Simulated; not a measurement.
# Pt(100) / 2 layers LiH / Pt(100) under bias, part 2 of 2

How much leaks through the barrier in Pt(100) / 2 layers LiH / Pt(100)?

unnamed code; plane-wave DFT, PBE+D3(BJ), PAW files; relaxation of a short slab with its lowest layers held; PAW set soft_1 (the session's first sound run).

So far. Step 2 (Relaxation of a short slab): The largest force component on a free atom ends at 0.0072 eV/Å, under the tolerance of 0.03, after 6 steps.

### 3. Current against voltage

Bulk layers are now laid under and over the relaxed middle, so that the leads repeat exactly. The density is solved on a 7×7 mesh with one point along the slab's normal, since vacuum closes the cell; the transmission takes a finer 20×20 mesh, because tunnelling weighs small parts of the zone. The current is taken at 300 K, and the energy step of 0.036 eV resolves that Fermi function; the density is filled with the wider smearing of 0.1 eV, which the coarser mesh needs. The outer part of each lead acts as a reservoir.

This step: plane-wave DFT, PBE, PAW files; density and current solved under bias between two reservoirs (Landauer), middle relaxed in a short slab, bulk layers laid on; PAW set soft_1.

System of this step: Pt(100) / 2 layers LiH / Pt(100). The cell holds 29 atoms: 25 Pt, 2 H and 2 Li. Cell: a = 2.773 Å, b = 2.773 Å, c = 64.662 Å, α = 90.0°, β = 90.0°, γ = 90.0°. It derives from LiH and Pt. Regions: left lead, 13 atoms (13 Pt); barrier, 4 atoms (2 H and 2 Li); right lead, 12 atoms (12 Pt). Vacuum lies along c.

Input file input.yaml:

```yaml
crystal:
  lattice:
    - [2.7731313745, 0.0, 0.0]
    - [0.0, 2.7731313745, 0.0]
    - [0.0, 0.0, 64.6619749463]
  atoms:
    - { symbol: Pt, position: [0.0, 0.0, 0.1082552769] }
    - { symbol: Pt, position: [0.5, 0.5, 0.1385806729] }
    - { symbol: Pt, position: [0.0, 0.0, 0.168906069] }
    - { symbol: Pt, position: [0.5, 0.5, 0.199231465] }
    - { symbol: Pt, position: [0.0, 0.0, 0.2295568611] }
    - { symbol: Pt, position: [0.5, 0.5, 0.2598822571] }
    - { symbol: Pt, position: [0.0, 0.0, 0.2902076532] }
    - { symbol: Pt, position: [0.5, 0.5, 0.3205330492] }
    - { symbol: Pt, position: [0.0, 0.0, 0.3508584453] }
    - { symbol: Pt, position: [0.5, 0.5, 0.3811838414] }
    - { symbol: Pt, position: [0.0, 0.0, 0.4115092374] }
    - { symbol: Pt, position: [0.5, 0.5, 0.4421153999] }
    - { symbol: Pt, position: [0.0, 0.0, 0.4738180138] }
    - { symbol: H, position: [0.0, 0.0, 0.4999871295] }
    - { symbol: Li, position: [0.5, 0.5, 0.4991173786] }
    - { symbol: H, position: [0.5, 0.5, 0.5306019933] }
    - { symbol: Li, position: [0.0, 0.0, 0.531464684] }
    - { symbol: Pt, position: [0.5, 0.5, 0.5567753793] }
    - { symbol: Pt, position: [0.0, 0.0, 0.5884907626] }
    - { symbol: Pt, position: [0.5, 0.5, 0.6188161586] }
    - { symbol: Pt, position: [0.0, 0.0, 0.6491415547] }
    - { symbol: Pt, position: [0.5, 0.5, 0.6794669508] }
    - { symbol: Pt, position: [0.0, 0.0, 0.7097923468] }
    - { symbol: Pt, position: [0.5, 0.5, 0.7401177429] }
    - { symbol: Pt, position: [0.0, 0.0, 0.7704431389] }
    - { symbol: Pt, position: [0.5, 0.5, 0.800768535] }
    - { symbol: Pt, position: [0.0, 0.0, 0.831093931] }
    - { symbol: Pt, position: [0.5, 0.5, 0.8614193271] }
    - { symbol: Pt, position: [0.0, 0.0, 0.8917447231] }
kpoints:
  mp_grid: { grid: [7, 7, 1] }
hamiltonian:
  xc: pbe
  pseudopotentials: { kind: paw, paw: { folder: soft_1 } }
scf:
  occupations: { method: fermi_dirac, width: 0.1 }
  max_iter: 80
output:
  current_voltage:
    leads: [[4, 6], [23, 25]]
    bias: [0.25, 0.5, 1.0]
    kmesh: [20, 20]
    de: 0.036
    electrode_ends: [12, 17]
  write_potential: true
  write_density: true
  volumetric_format: npy
  elf: true
```

On the command line:

```
$ dft run input.yaml --threads 4 --pin off --max-ram 15360MiB --backend cpu --events-out ev --progress --plain --runs-dir out
```

Numbers of over 12 decimals in the logs are rounded to 6 here.

Output:

```text
[...]
Crystal: 29 atoms, lattice volume = 497.267 Å³
Basis set: ecut = 420 eV, 9885 PW (Γ)
Bands: 275, of which v1, the nominal top of the filled ones, is band 229 counted from 1 (228 counted from 0)
Symmetry: 8 space group operations
[...]
k-points: 10 of 49
[...]
SCF iter   1: F=—  HF=-313574.239152 eV  |F-HF|=—  |Δ(HF+E_count)|=         —  Δρ=8.95e-2  dr2=6.11e2  ethr=3.10e-3  ⟨swp⟩=6.5  Hψ=10528  notcnv=0  defer=66
[...]
SCF iter  13: F=-313559.114543 eV  HF=-313559.114543 eV  |F-HF|=4.52e-8  |Δ(HF+E_count)|=   1.09e-8  Δρ=1.75e-6  dr2=4.82e-8  ethr=2.18e-11  ⟨swp⟩=11.9  Hψ=11769  notcnv=0
SCF 1 converged in 13 iterations: F = -313559.114543 eV  dr2 = 4.82e-8
[...]
bias +0 V, iteration  1: dr2 2.32e-1 eV, mean Fermi level 16.9038 eV
bias +0 V, iteration  2: dr2 6.65e-3 eV, mean Fermi level 16.9010 eV
bias +0 V, iteration  3: dr2 3.09e-3 eV, mean Fermi level 16.9046 eV
bias +0 V, iteration  4: dr2 2.49e-4 eV, mean Fermi level 16.9042 eV
bias +0 V, iteration  5: dr2 4.44e-5 eV, mean Fermi level 16.9049 eV
bias +0 V, iteration  6: dr2 8.33e-6 eV, mean Fermi level 16.9046 eV
bias +0 V, iteration  7: dr2 2.66e-6 eV, mean Fermi level 16.9048 eV
bias +0 V, iteration  8: dr2 2.12e-7 eV, mean Fermi level 16.9047 eV
bias +0 V, iteration  9: dr2 1.17e-7 eV, mean Fermi level 16.9047 eV
bias +0 V, iteration 10: dr2 6.38e-9 eV, mean Fermi level 16.9047 eV
bias +0.25 V, iteration  1: dr2 5.07e2 eV, mean Fermi level 16.9060 eV
bias +0.25 V, iteration  2: dr2 8.18e1 eV, mean Fermi level 16.9003 eV
bias +0.25 V, iteration  3: dr2 1.54e-1 eV, mean Fermi level 16.9004 eV
bias +0.25 V, iteration  4: dr2 1.39e-3 eV, mean Fermi level 16.8992 eV
bias +0.25 V, iteration  5: dr2 1.25e-4 eV, mean Fermi level 16.8995 eV
bias +0.25 V, iteration  6: dr2 1.13e-4 eV, mean Fermi level 16.8991 eV
bias +0.25 V, iteration  7: dr2 6.33e-6 eV, mean Fermi level 16.8993 eV
bias +0.25 V, iteration  8: dr2 2.00e-6 eV, mean Fermi level 16.8992 eV
bias +0.25 V, iteration  9: dr2 4.24e-7 eV, mean Fermi level 16.8993 eV
bias +0.25 V, iteration 10: dr2 3.30e-8 eV, mean Fermi level 16.8992 eV
bias +0.5 V, iteration  1: dr2 2.04e-1 eV, mean Fermi level 16.8932 eV
bias +0.5 V, iteration  2: dr2 3.19e-3 eV, mean Fermi level 16.8930 eV
bias +0.5 V, iteration  3: dr2 3.27e-4 eV, mean Fermi level 16.8923 eV
bias +0.5 V, iteration  4: dr2 6.06e-5 eV, mean Fermi level 16.8927 eV
bias +0.5 V, iteration  5: dr2 3.75e-5 eV, mean Fermi level 16.8925 eV
bias +0.5 V, iteration  6: dr2 2.53e-6 eV, mean Fermi level 16.8926 eV
bias +0.5 V, iteration  7: dr2 1.01e-6 eV, mean Fermi level 16.8926 eV
bias +0.5 V, iteration  8: dr2 4.45e-8 eV, mean Fermi level 16.8926 eV
bias +1 V, iteration  1: dr2 4.31e0 eV, mean Fermi level 16.8892 eV
bias +1 V, iteration  2: dr2 4.12e-1 eV, mean Fermi level 16.8829 eV
bias +1 V, iteration  3: dr2 9.30e-1 eV, mean Fermi level 16.8907 eV
bias +1 V, iteration  4: dr2 5.06e-2 eV, mean Fermi level 16.8886 eV
bias +1 V, iteration  5: dr2 2.92e-3 eV, mean Fermi level 16.8887 eV
bias +1 V, iteration  6: dr2 6.49e-3 eV, mean Fermi level 16.8878 eV
bias +1 V, iteration  7: dr2 2.39e-4 eV, mean Fermi level 16.8883 eV
bias +1 V, iteration  8: dr2 1.79e-5 eV, mean Fermi level 16.8883 eV
bias +1 V, iteration  9: dr2 1.54e-6 eV, mean Fermi level 16.8883 eV
bias +1 V, iteration 10: dr2 2.90e-7 eV, mean Fermi level 16.8883 eV
bias +1 V, iteration 11: dr2 1.02e-7 eV, mean Fermi level 16.8883 eV
bias +1 V, iteration 12: dr2 6.02e-8 eV, mean Fermi level 16.8883 eV
transmission: 317 of 3168 steps passed
transmission: 638 of 3168 steps passed
[...]
transmission: 3234 of 3234 steps passed
[...]
SCF converged after 13 iterations
Free energy (F): -313559.114543 eV
[...]
Internal energy: -313557.761989 eV  (E = F + TS)
E sigma→0 (E₀):  -313558.438266 eV
Entropy (-TS):   -1.352554 eV (-46.640 meV/atom)
Fermi energy:    16.898507 eV
[...]
--- Band table (eV; the first three rows and the last of 10) ---
  k-point 0: bands = [... 225 lower, 16.3033, 16.3756, 16.4395, 16.5095, 16.5594, 16.6026, 16.6616, 16.6616, ... 42 higher]
  k-point 1: bands = [... 225 lower, 16.1072, 16.1158, 16.2255, 16.2791, 16.3244, 16.3812, 16.4284, 16.5417, ... 42 higher]
  k-point 2: bands = [... 225 lower, 16.2571, 16.3563, 16.3723, 16.5102, 16.6134, 16.6270, 16.6598, 16.7030, ... 42 higher]
  k-point 9: bands = [... 225 lower, 17.2532, 17.4265, 17.5214, 17.5221, 17.8210, 17.8598, 18.6032, 18.6997, ... 42 higher]
--- Current–voltage curve ---
  leads      : [4, 6] from 7.00 to 26.61 and [23, 25] from 38.05 to 57.66 Å, reservoirs outside 19.48 and 45.18
  electrodes : end at 30.64 and 36.00 Å
  density    : 291 bands, filled at a thermal energy of 1.000e-1 eV; current at 300 K
  bias (V)   current (A)   every other point   every other energy   edges, levels   drop (V)   electrons moved   misfit (meV)   iterations
        +0      0.0000e0            0.0000e0             0.0000e0        0.0000e0     +0.000            0.00e0           40.3   10
     +0.25     8.1051e-6           8.6063e-6            8.1317e-6       1.7623e-7     +0.221           2.17e-3           42.1   10
      +0.5     1.6111e-5           1.7118e-5            1.6128e-5       4.9624e-7     +0.447           4.73e-3           46.7   8
        +1     2.9040e-5           2.9902e-5            2.9044e-5       8.4646e-8     +0.910           1.44e-2           53.5   12
  At 0 V the conductance is 3.3751e-5 S, 4.3889e14 S/m².
```

The job ended after 24 min (4 threads of Arm Neoverse V2, shared host; peak memory 3.8 GiB).

Reading the cycles: dr2 is the Hartree energy of the density residual (eV), the measure of convergence; HF is the Harris–Foulkes estimate of the energy, which meets the free energy F at convergence.

This step gave:

| Property | Result |
| --- | --- |
| free energy | -313559.1145 eV |
| energy at zero smearing | -313558.4383 eV |
| Fermi energy | 16.90 eV |
| conductance at 0 V | 4.39e14 S/m² |
| conductance at 0 V per cell | 0.4356 G₀ |
| current at 0.25 V | 8.11e-6 A |
| voltage drop at 0.25 V | 0.2208 V |
| current at 0.5 V | 1.61e-5 A |
| voltage drop at 0.5 V | 0.4471 V |
| current at 1 V | 2.90e-5 A |
| voltage drop at 1 V | 0.9098 V |
| cell area | 7.690 Å² |
| I/V at the lowest positive bias, per cell | 0.4184 G₀ |

Cell area 7.690 Å². Current through one cell, I against bias:

| bias (V) | current through one cell, I (μA) |
| --- | --- |
| 0.000 | 0 |
| 0.250 | 8.11 |
| 0.500 | 16.1 |
| 1.000 | 29.0 |

Curves for up to five of the biases; the window between the two Fermi levels is ±V/2. Table of transmission per spin, zone mean by energy, zero at the mean Fermi level; read off at these points:

| energy (eV) | 0 V | 0.25 V | 0.5 V | 1 V |
| --- | --- | --- | --- | --- |
| -0.792 | - | - | - | 0.214 |
| -0.684 | - | - | - | 0.222 |
| -0.576 | - | - | - | 0.241 |
| -0.468 | - | - | 0.297 | 0.315 |
| -0.324 | - | 0.423 | 0.327 | 0.340 |
| -0.216 | 0.455 | 0.394 | 0.424 | 0.324 |
| -0.180 | 0.467 | 0.426 | 0.423 | 0.338 |
| -0.108 | 0.429 | 0.444 | 0.412 | 0.349 |
| 0.000 | 0.435 | 0.391 | 0.425 | 0.376 |
| 0.036 | 0.468 | 0.415 | 0.421 | 0.416 |
| 0.108 | 0.420 | 0.441 | 0.404 | 0.401 |
| 0.216 | 0.417 | 0.414 | 0.424 | 0.416 |
| 0.324 | - | 0.407 | 0.405 | 0.408 |
| 0.468 | - | - | 0.406 | 0.407 |
| 0.576 | - | - | - | 0.405 |
| 0.684 | - | - | - | 0.408 |
| 0.792 | - | - | - | 0.407 |

Open channels of the leads at 0 V, zone mean against energy, zero at the Fermi level:

| energy (eV) | channels left | channels right |
| --- | --- | --- |
| -0.288 | 2.32 | 2.34 |
| -0.252 | 2.35 | 2.35 |
| -0.216 | 2.39 | 2.43 |
| -0.180 | 2.44 | 2.44 |
| -0.144 | 2.35 | 2.35 |
| -0.108 | 2.32 | 2.32 |
| -0.072 | 2.26 | 2.26 |
| -0.036 | 2.02 | 2.02 |
| 0.000 | 1.90 | 1.90 |
| 0.036 | 1.81 | 1.81 |
| 0.072 | 1.67 | 1.67 |
| 0.108 | 1.58 | 1.58 |
| 0.144 | 1.49 | 1.49 |
| 0.180 | 1.35 | 1.35 |
| 0.216 | 1.34 | 1.34 |
| 0.252 | 1.31 | 1.31 |
| 0.288 | 1.16 | 1.16 |

Table of Hartree potential energy less that at 0 V, planar mean by z:

| z (Å) | 0.25 V (eV) | 0.5 V (eV) | 1 V (eV) |
| --- | --- | --- | --- |
| 0 | -0.00634 | -0.0113 | -0.0132 |
| 2 | 0.0392 | 0.0795 | 0.167 |
| 4 | 0.0845 | 0.170 | 0.347 |
| 6 | 0.118 | 0.237 | 0.480 |
| 8 | 0.119 | 0.237 | 0.482 |
| 10 | 0.118 | 0.236 | 0.480 |
| 12 | 0.116 | 0.232 | 0.471 |
| 14 | 0.112 | 0.224 | 0.456 |
| 16 | 0.107 | 0.214 | 0.438 |
| 18 | 0.102 | 0.205 | 0.426 |
| 20 | 0.102 | 0.206 | 0.425 |
| 22 | 0.103 | 0.206 | 0.427 |
| 24 | 0.104 | 0.208 | 0.430 |
| 26 | 0.102 | 0.204 | 0.423 |
| 28 | 0.0964 | 0.195 | 0.401 |
| 30 | 0.0859 | 0.184 | 0.402 |
| 32 | 0.0621 | 0.136 | 0.299 |
| 34 | -0.0164 | -0.0282 | -0.169 |
| 36 | -0.0585 | -0.116 | -0.371 |
| 38 | -0.108 | -0.214 | -0.466 |
| 40 | -0.109 | -0.227 | -0.479 |
| 42 | -0.119 | -0.244 | -0.489 |
| 44 | -0.118 | -0.240 | -0.483 |
| 46 | -0.121 | -0.244 | -0.488 |
| 48 | -0.120 | -0.244 | -0.492 |
| 50 | -0.125 | -0.252 | -0.499 |
| 52 | -0.127 | -0.256 | -0.506 |
| 54 | -0.129 | -0.260 | -0.513 |
| 56 | -0.130 | -0.261 | -0.514 |
| 58 | -0.130 | -0.262 | -0.516 |
| 60 | -0.111 | -0.221 | -0.431 |
| 62 | -0.0669 | -0.132 | -0.254 |
| 64 | -0.0214 | -0.0414 | -0.0730 |

ELF in the ca plane at fractional y = 0.000, with atoms of Pt and H and Li within 0.2 Å of it. It is the smooth field of the valence electrons, not physical close to the nuclei.

Ten even steps from '0' (0.04) to '9' (0.99), each cell a mean:
```
53111113555437998106710111124555421111355554
32111122444435885100001221123444321112234542
22222222223323432100012222222232222222223322
22222222222221111000122322222222222222222222
22222222222222221100012222222222222222222222
22211222334324664100002222122343221112234432
42111112555436997103300111124555321111245553
53111113555437998118920111135555421111355554
```
Columns run along c (16.0 Å, from fractional 0.42 to 0.67 of the cell), rows up along a (2.8 Å). Atoms in or near the plane, at fractional coordinates: Pt at (0.47, 0.00), H at (0.50, 0.00), Li at (0.53, 0.00), Pt at (0.59, 0.00), Pt at (0.65, 0.00).

Electrostatic potential energy in the ca plane at fractional y = 0.000, with atoms of Pt and H and Li within 0.2 Å of it. With pseudopotentials it is smooth inside the atoms' cores, unlike the true potential.

Values in eV, 5 rows by 16 columns, each cell a mean:
```
 19   5 -47  -2  19   7 -46  -6   7  11  -5  18  18 -28 -32  17
 17  16  -2  14  17  16  -2  13  18  17  15  18  18   6   4  17
 16  18  14  17  16  18  14  17  18  18  18  17  17  16  15  17
 18  13 -20   9  18  14 -19   8  16  16  10  18  18  -6  -9  18
 19   2 -52  -7  20   3 -51 -13  -2   9 -13  17  18 -34 -38  17
```
Columns run along c (16.0 Å, from fractional 0.38 to 0.62 of the cell; values clipped at the 3rd and 97th percentile), rows up along a (2.8 Å). Atoms in or near the plane, at fractional coordinates: Pt at (0.41, 0.00), Pt at (0.47, 0.00), H at (0.50, 0.00), Li at (0.53, 0.00), Pt at (0.59, 0.00).

Valence density in the ca plane at fractional y = 0.000, with atoms of Pt and H and Li within 0.2 Å of it. It is the smooth field of the valence electrons, not physical close to the nuclei.

Ten even steps from '0' (0 e/Å³) to '9' (11 e/Å³), each cell a mean:
```
20000003785100000027861000000142000000158730
00000001342000000013420000000000000000024310
00000000000000000000000000000000000000000000
00000000000000000000000000000000000000000000
00000000000000000000000000000000000000000000
00000000121000000001210000000000000000012200
10000002564100000025641000000010000000146520
20000004896100000038972011000263000000169840
```
Columns run along c (16.0 Å, from fractional 0.36 to 0.61 of the cell), rows up along a (2.8 Å). Atoms in or near the plane, at fractional coordinates: Pt at (0.41, 0.00), Pt at (0.47, 0.00), H at (0.50, 0.00), Li at (0.53, 0.00), Pt at (0.59, 0.00).

The biased cycles converged, and the potential of a lead differs from one period to the next by at most 53 meV, more than the few hundredths of an eV wanted.

By hand: at 1 V the transmission averages 0.376 per spin between −V/2 and V/2, so I ≈ G0 T V = 7.748×10⁻⁵ S × 0.376 × 1 V = 2.9e-5 A, against 2.9e-5 A from the program's sum.

### 4. Slope of the curve

This step: plane-wave DFT, PBE, PAW files; density and current solved under bias between two reservoirs (Landauer), differences of the sweep; PAW set soft_1.

Table of dI/dV by differences by bias:

| bias (V) | dI/dV by differences (G0 a cell) |
| --- | --- |
| 0.125 | 0.418 |
| 0.375 | 0.413 |
| 0.750 | 0.334 |

### 5. What came out

```json
{
  "conductance at 0 V": "4.4e14 S/m²",
  "current density at 0.25 V": "1.05e14 A/m²",
  "current density at 0.5 V": "2.09e14 A/m²",
  "current density at 1 V": "3.78e14 A/m²",
  "voltage drop at 1 V": "0.910 V"
}
```

What this shows: The junction passes 3.8e14 A/m² at 1 V and has a conductance of 4.4e14 S/m² at 0 V. With 0.44 G0 per surface cell the junction passes 23 % of the leads' 1.9 channels, far from deep tunnelling. 91.0 % of the bias falls between the cuts in the two leads at 1 V, the rest at the reservoirs. I/V changes by a factor of 0.90 from 0.25 to 1 V: the curve is close to ohmic. The leads' potential fails to repeat by up to 53 meV, more than the few hundredths of an eV wanted. On every other k-point the current differs by up to 6.3 % (at 0.5 V), a sign, though no proof, that the mesh serves. So thin a layer is no tunnel barrier yet. Spin-orbit coupling is left out, which matters for Pt. The LiH is strained by -3.9 % in plane.

[Logs are printed without paths, hosts, clocks, repeated set-up lines and the standing remarks that a program may print on its own settings, such as how far it seeks lower states.]

[Hosts, paths, dates, database ids (printed as entryN), source tags and the programs' standing remarks are cut or masked in the printed files.]
